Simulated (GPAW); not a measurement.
# Calculated records

```
! title: Work function of 2H-MoOSe monolayer at several levels
! method: GPAW, PAW setups; slab in vacuum (and 2 further levels or steps)
! program: GPAW 26.7.0
! settings of one run: mode pw, cutoff 500 eV, PBE, k mesh (12, 12), fermi-dirac smearing, smearing width 0.05 eV, nbands 160, dipole on, probe 6.8 Å, vac 9 Å
! cost: 10 runs, 14 min in all on 1 thread of Arm Neoverse V1, shared host (the runs of this entry)
! notes: This run has no spin polarisation, although Mo can carry a moment. The levels nearest the Fermi level on the mesh lie 0.859 eV apart, so the slab is gapped there: the smearing puts the Fermi level inside the gap, and from either face the ionisation energy is the work function plus 0.41 eV. Both are Kohn-Sham levels on the mesh, and semilocal gaps are too small, so the affinity tends to come out too large and the ionisation energy too small. Work functions of a gapped slab move with the place of the Fermi level in the gap; over the runs without a planted fault the highest filled level on the mesh lies 6.37 (RPBE) to 7.06 eV (vdW-DF2) under the upper vacuum level. The relaxation of atoms and cell ran in a fully periodic cell without the dipole layer, so the atoms of this polar layer felt a small spurious field. The layer’s cell and atoms come from the relaxation; spin-orbit coupling and temperature are left out.
! work function, upper and lower face (Fermi level placed in the gap by the smearing): 6.089 and 3.722 eV
! ionisation energy from the upper face (highest filled level on the mesh): 6.50 eV
! electron affinity from the upper face (lowest empty Kohn-Sham level on the mesh): 5.64 eV
! dipole along the normal: -0.105 e Å
CELL_PARAMETERS angstrom
3.04894 0.00000 0.00000
-1.52448 2.64046 0.00000
0.00000 0.00000 20.89640
ATOMIC_POSITIONS crystal
Se 0.33334 0.66667 0.43070
Mo 0.00000 0.00000 0.51584
O 0.33334 0.66667 0.56931
```

[Logs are printed without paths, hosts, clocks, repeated set-up lines and the standing remarks that a program may print on its own settings, such as how far it seeks lower states.]

[Hosts, paths, dates, database ids (printed as entryN), source tags and the programs' standing remarks are cut or masked in the printed files.]
